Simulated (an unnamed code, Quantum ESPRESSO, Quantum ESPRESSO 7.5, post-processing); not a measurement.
# Ballistic transmission: 3 layers of CaO(001) between Mo(100) leads

Aim: the zero-bias transmission with pwcond for this junction: 3 layers of CaO(001) between Mo(100) leads.

Main program and level: Quantum ESPRESSO 7.5; plane-wave DFT, PBEsol, GBRV ultrasoft pseudopotentials (cross-check by the unnamed code with PAW datasets).

This is a report of a sequence of runs, with most program output left out.

## Step 1: Set-up

The cell holds 27 atoms: 21 Mo, 3 O and 3 Ca. Its edges and angles: a = 3.160 Å, b = 3.160 Å, c = 41.200 Å, α = 90.0°, β = 90.0°, γ = 90.0°. It derives from CaO. Regions: left lead, 10 atoms (10 Mo); channel, 7 atoms (3 O, 3 Ca and 1 Mo); right lead, 10 atoms (10 Mo). The structure is stacked along c, and the current runs across the ab planes.

This run has no spin polarisation, although Mo can carry a moment. A spin-polarised state was not tried and may lie lower.

## Step 2: Ground state

One periodic cell holds a stretch of lead, the junction and more lead; the atoms stay as built.

The input, scf.in:

```
&control
  prefix = 'scf'
  outdir = './out'
  pseudo_dir = './pseudo'
  calculation = 'scf'
  tprnfor = .true.
/
&system
  ibrav = 0
  nat = 27
  ntyp = 3
  ecutwfc = 40
  ecutrho = 200
  occupations = 'smearing'
  smearing = 'mv'
  degauss = 0.01
/
&electrons
  conv_thr = 1e-07
  mixing_beta = 0.25
  electron_maxstep = 120
  mixing_mode = 'local-TF'
/
ATOMIC_SPECIES
  Mo  95.9500  mo_pbesol_v1.uspp.F.UPF
  O   15.9990  o_pbesol_v1.2.uspp.F.UPF
  Ca  40.0780  ca_pbesol_v1.uspp.F.UPF
CELL_PARAMETERS angstrom
  3.16000000000000 0.00000000000000 0.00000000000000
  0.00000000000000 3.16000000000000 0.00000000000000
  0.00000000000000 0.00000000000000 41.20000000000000
ATOMIC_POSITIONS crystal
  Mo  0.000000000000 0.000000000000 0.000000000000
  Mo  0.500000000000 0.500000000000 0.038349514563
  Mo  0.000000000000 0.000000000000 0.076699029126
  Mo  0.500000000000 0.500000000000 0.115048543689
  Mo  0.000000000000 0.000000000000 0.153398058252
  Mo  0.500000000000 0.500000000000 0.191747572816
  Mo  0.000000000000 0.000000000000 0.230097087379
  Mo  0.500000000000 0.500000000000 0.268446601942
[... 15 atom lines left out ...]
  Mo  0.000000000000 0.000000000000 0.846601941748
  Mo  0.500000000000 0.500000000000 0.884951456311
  Mo  0.000000000000 0.000000000000 0.923300970874
  Mo  0.500000000000 0.500000000000 0.961650485437
K_POINTS automatic
  8 8 1 0 0 0
```

On the command line:

```sh
OMP_NUM_THREADS=1 mpirun -n 4 pw.x -nk 4 -in scf.in > scf.out
```

Numbers from this step:

```
free energy  : -44190.8603 eV
Fermi energy : 18.95 eV
```

The run needed 20 iterations to bring the estimated error under 1e-07 Ry; the largest force on any atom, held or free, is 1.14 eV/Å.

## Step 3: Transmission with pwcond.x

prefixt takes both regions from one run: the lead from 0 to bdl, the scattering region from bdl to bds (units of alat). ikind = 1 puts the same lead on both sides. The program's T_tot counts both spins in a run without spin; the tables below give T per spin.

The input, cond.in:

```
&inputcond
  outdir = './out'
  prefixt = 'scf'
  tran_file = 'cond.dat'
  bdl = 2.0000000000
  bds = 13.0379746835
  ikind = 1
  ewind = 4.0
  epsproj = 1e-05
  nz1 = 7
  energy0 = 0.4
  denergy = -0.4
/
28
  0.00000000 0.00000000 0.00694444
  0.00000000 0.08333333 0.02777778
  0.00000000 0.16666667 0.02777778
  0.00000000 0.25000000 0.02777778
  0.00000000 0.33333333 0.02777778
  0.00000000 0.41666667 0.02777778
  0.00000000 0.50000000 0.01388889
  0.08333333 0.08333333 0.02777778
  0.08333333 0.16666667 0.05555556
  0.08333333 0.25000000 0.05555556
  0.08333333 0.33333333 0.05555556
  0.08333333 0.41666667 0.05555556
  0.08333333 0.50000000 0.02777778
  0.16666667 0.16666667 0.02777778
  0.16666667 0.25000000 0.05555556
  0.16666667 0.33333333 0.05555556
  0.16666667 0.41666667 0.05555556
  0.16666667 0.50000000 0.02777778
  0.25000000 0.25000000 0.02777778
  0.25000000 0.33333333 0.05555556
  0.25000000 0.41666667 0.05555556
  0.25000000 0.50000000 0.02777778
  0.33333333 0.33333333 0.02777778
  0.33333333 0.41666667 0.05555556
  0.33333333 0.50000000 0.02777778
  0.41666667 0.41666667 0.02777778
  0.41666667 0.50000000 0.02777778
  0.50000000 0.50000000 0.00694444
3
```

On the command line:

```sh
OMP_NUM_THREADS=1 mpirun -n 4 pwcond.x -in cond.in > cond.out
```

Numbers from this step:

* lead channels at the Fermi level, one spin: 1.486
* transmission at the Fermi level, one spin: 0.01045
* conductance: 0.01045 G₀

Per spin; mean over the k mesh across the current. Table of open channels, zone mean by energy, zero at the Fermi level:

| energy (eV) | open channels, zone mean |
| --- | --- |
| -0.400 | 1.46 |
| 0.000 | 1.49 |
| 0.400 | 2.26 |

Per spin; mean over the k mesh across the current. The transmission, zone mean by energy, zero at the Fermi level:

| energy (eV) | transmission, zone mean |
| --- | --- |
| -0.400 | 0.00409 |
| 0.000 | 0.0105 |
| 0.400 | 0.00646 |

At 0.000 eV; k in fractions of b1, b2. Transmission by k point:

| k1 | k2 | weight | t | channels |
| --- | --- | --- | --- | --- |
| 0 | 0 | 0.006944 | 4.37e-4 | 4 |
| 0 | 0.08333 | 0.02778 | 3.00e-4 | 4 |
| 0 | 0.1667 | 0.02778 | 6.36e-5 | 2 |
| 0 | 0.25 | 0.02778 | 2.34e-5 | 2 |
| 0 | 0.3333 | 0.02778 | 4.20e-5 | 3 |
| 0 | 0.4167 | 0.02778 | 0.001761 | 4 |
| 0 | 0.5 | 0.01389 | 0.001202 | 4 |
| 0.08333 | 0.08333 | 0.02778 | 2.41e-4 | 4 |
| 0.08333 | 0.1667 | 0.05556 | 1.63e-4 | 2 |
| 0.08333 | 0.25 | 0.05556 | 2.15e-5 | 2 |
| 0.08333 | 0.3333 | 0.05556 | 6.44e-5 | 2 |
| 0.08333 | 0.4167 | 0.05556 | 0.002067 | 3 |
| 0.08333 | 0.5 | 0.02778 | 9.56e-4 | 4 |
| 0.1667 | 0.1667 | 0.02778 | 2.33e-4 | 2 |
| 0.1667 | 0.25 | 0.05556 | 1.10e-5 | 1 |
| 0.1667 | 0.3333 | 0.05556 | 0 | 0 |
| 0.1667 | 0.4167 | 0.05556 | 0 | 0 |
| 0.1667 | 0.5 | 0.02778 | 0.2632 | 2 |
| 0.25 | 0.25 | 0.02778 | 0 | 0 |
| 0.25 | 0.3333 | 0.05556 | 0 | 0 |
| 0.25 | 0.4167 | 0.05556 | 0 | 0 |
| 0.25 | 0.5 | 0.02778 | 0 | 0 |
| 0.3333 | 0.3333 | 0.02778 | 0 | 0 |
| 0.3333 | 0.4167 | 0.05556 | 0 | 0 |
| 0.3333 | 0.5 | 0.02778 | 0 | 0 |
| 0.4167 | 0.4167 | 0.02778 | 0.0139 | 1 |
| 0.4167 | 0.5 | 0.02778 | 0.06364 | 2 |
| 0.5 | 0.5 | 0.006944 | 0.1063 | 2 |

The run is unpolarised; a magnetic state was not tried, may lie lower and would change T.

At no point does T exceed the number of channels.

## Step 4: The open system, with ewind = 2.0 and epsproj = 0.001

How much does a setting matter? One run is repeated with a change.

cond.w.in is the input of step 3 with these lines changed:

```diff
@@ -3,3 +3,3 @@
   prefixt = 'scf'
-  tran_file = 'cond.dat'
+  tran_file = 'cond.w.dat'
   bdl = 2.0000000000
@@ -7,4 +7,4 @@
   ikind = 1
-  ewind = 4.0
-  epsproj = 1e-05
+  ewind = 2.0
+  epsproj = 0.001
   nz1 = 7
```

On the command line:

```sh
OMP_NUM_THREADS=1 mpirun -n 4 pwcond.x -in cond.w.in > cond.w.out
```

The changed values were drawn from a wide range, not chosen for quality; the comparison shows what they did here together.

Beside the run it was changed from:

| quantity | this run | unchanged run | difference |
| --- | --- | --- | --- |
| transmission at the Fermi level, one spin | 0.006810 | 0.01045 | -0.0036 |
| lead channels at the Fermi level, one spin | 1.486 | 1.486 | 0 |

Over all energies T moves by up to 0.025, at -0.4 eV.

The physical values in this table move by up to 35 %.

## Step 5: Cross-check with the unnamed code

A second code with its own PAW datasets, on the same atoms.

Level of this step: plane-wave DFT, PBEsol, unnamed-code PAW (unnamed code).

The input, input.yaml:

```yaml
crystal:
  lattice:
    - [3.16, 0.0, 0.0]
    - [0.0, 3.16, 0.0]
    - [0.0, 0.0, 41.2]
  atoms:
    - { symbol: Mo, position: [0.0, 0.0, 0.0] }
    - { symbol: Mo, position: [0.5, 0.5, 0.0383495146] }
    - { symbol: Mo, position: [0.0, 0.0, 0.0766990291] }
    - { symbol: Mo, position: [0.5, 0.5, 0.1150485437] }
    - { symbol: Mo, position: [0.0, 0.0, 0.1533980583] }
    - { symbol: Mo, position: [0.5, 0.5, 0.1917475728] }
    - { symbol: Mo, position: [0.0, 0.0, 0.2300970874] }
    - { symbol: Mo, position: [0.5, 0.5, 0.2684466019] }
[... 15 atom lines left out ...]
    - { symbol: Mo, position: [0.0, 0.0, 0.8466019417] }
    - { symbol: Mo, position: [0.5, 0.5, 0.8849514563] }
    - { symbol: Mo, position: [0.0, 0.0, 0.9233009709] }
    - { symbol: Mo, position: [0.5, 0.5, 0.9616504854] }
kpoints:
  mp_grid: { grid: [8, 8, 1] }
hamiltonian:
  xc: pbesol
scf:
  occupations: { method: fermi_dirac, width: 0.1 }
  convergence: { dr2_threshold: 1.0e-08 }
output:
  transmission: { leads: [[0, 2]], e_range: [-0.4, 0.4], de: 0.4, kmesh: [12, 12] }
  write_potential: true
  write_density: true
  volumetric_format: npy
```

On the command line:

```sh
dft run input.yaml --threads 4 --pin off --max-ram 8192MiB --backend cpu --events-out ev --progress --plain --runs-dir out
```

Run time: 52 s. Hardware: 4 threads; peak memory 2.2 GiB.

Read from the output:

```
free energy                                  : -109917.6096 eV
energy at zero smearing                      : -109917.3235 eV
smearing term TS                             : 0.5723 eV
Fermi energy                                 : 18.71 eV
symmetry operations                          : 16
transmission at the Fermi level, one spin    : 0.009515
step of the lead's Hamiltonian over a period : 3.4 meV
```

Per spin; mean over the k mesh across the current. The transmission, zone mean by energy, zero at the Fermi level:

| energy (eV) | transmission, zone mean |
| --- | --- |
| -0.400 | 0.00368 |
| 0.000 | 0.00951 |
| 0.400 | 0.00610 |

Per spin; mean over the k mesh across the current. Open channels, zone mean against energy, zero at the Fermi level:

| energy (eV) | open channels, zone mean |
| --- | --- |
| -0.400 | 1.46 |
| 0.000 | 1.49 |
| 0.400 | 2.26 |

The unnamed code finds T = 0.00951 against pwcond's 0.0105.

## Step 6: All levels side by side

All levels:

| step | T at the Fermi level (per spin) | conductance (G0) | r.m.s. T(E) from the first | CPU time of the step (s) | peak memory (GiB) |
| --- | --- | --- | --- | --- | --- |
| unnamed code | 0.009515 | - | 0 | 187.6 | 2.233 |
| pwcond | 0.01045 | 0.01045 | 6.26e-4 | - | - |
| pwcond, changed setting | 0.00681 | 0.00681 | 0.01493 | - | - |

Per spin; mean over the k mesh across the current. Table of transmission, zone mean by energy, zero at the Fermi level:

| energy (eV) | unnamed code | pwcond | pwcond, changed setting |
| --- | --- | --- | --- |
| -0.400 | 0.00368 | 0.00409 | 0.0294 |
| 0.000 | 0.00951 | 0.0105 | 0.00681 |
| 0.400 | 0.00610 | 0.00646 | 0.00654 |

## Step 7: A check by hand

The Landauer sum over the mesh, Σ w T = 0.0278 × 0.263 + 0.0278 × 0.0636 + 0.0069 × 0.106 + … = 0.01045.

G = 0.0105 × 77.48 µS = 0.81 µS a cell. Times the area of 9.986 Å², the resistance-area product is A/G = 123 fΩ m², the leads' contact resistance included.

## Step 8: Results

```yaml
conductance_from_t_at_the_fermi_level_a_cell: 0.0105 G₀
conductance_per_area: 8.11 S/μm²
lead_channels_per_spin: 1.49
the_same_conductance_by_dft: 0.00951 G₀
```

The junction conducts 0.0105 G₀ a cell at the Fermi level (PBEsol, GBRV ultrasoft). At the Fermi level the junction passes 0.70 % of what the leads offer, the tunnelling regime. At the Fermi level pwcond and the unnamed code differ by 9.8 %. Points with over 2.5 times the mean carry 94 % of T, so the mean leans on few points, and the mesh was not tested. Over -0.4 to 0.4 eV, T lies between 0.0041 and 0.010 per spin. The geometry is as built, not relaxed, and the leads are short. A semilocal barrier gap is too small, so real barriers mostly pass less. The runs have no spin polarisation, although Mo can carry a moment.

[Logs are printed without paths, hosts, clocks, repeated set-up lines and the standing remarks that a program may print on its own settings, such as how far it seeks lower states.]

[Hosts, paths, dates, database ids (printed as entryN), source tags and the programs' standing remarks are cut or masked in the printed files.]

[Maps of the electrostatic potential energy from the unnamed code leave out the sawtooth potential of an applied field or a dipole correction, so their vacuum need not be flat; planar profiles and work functions include it.]
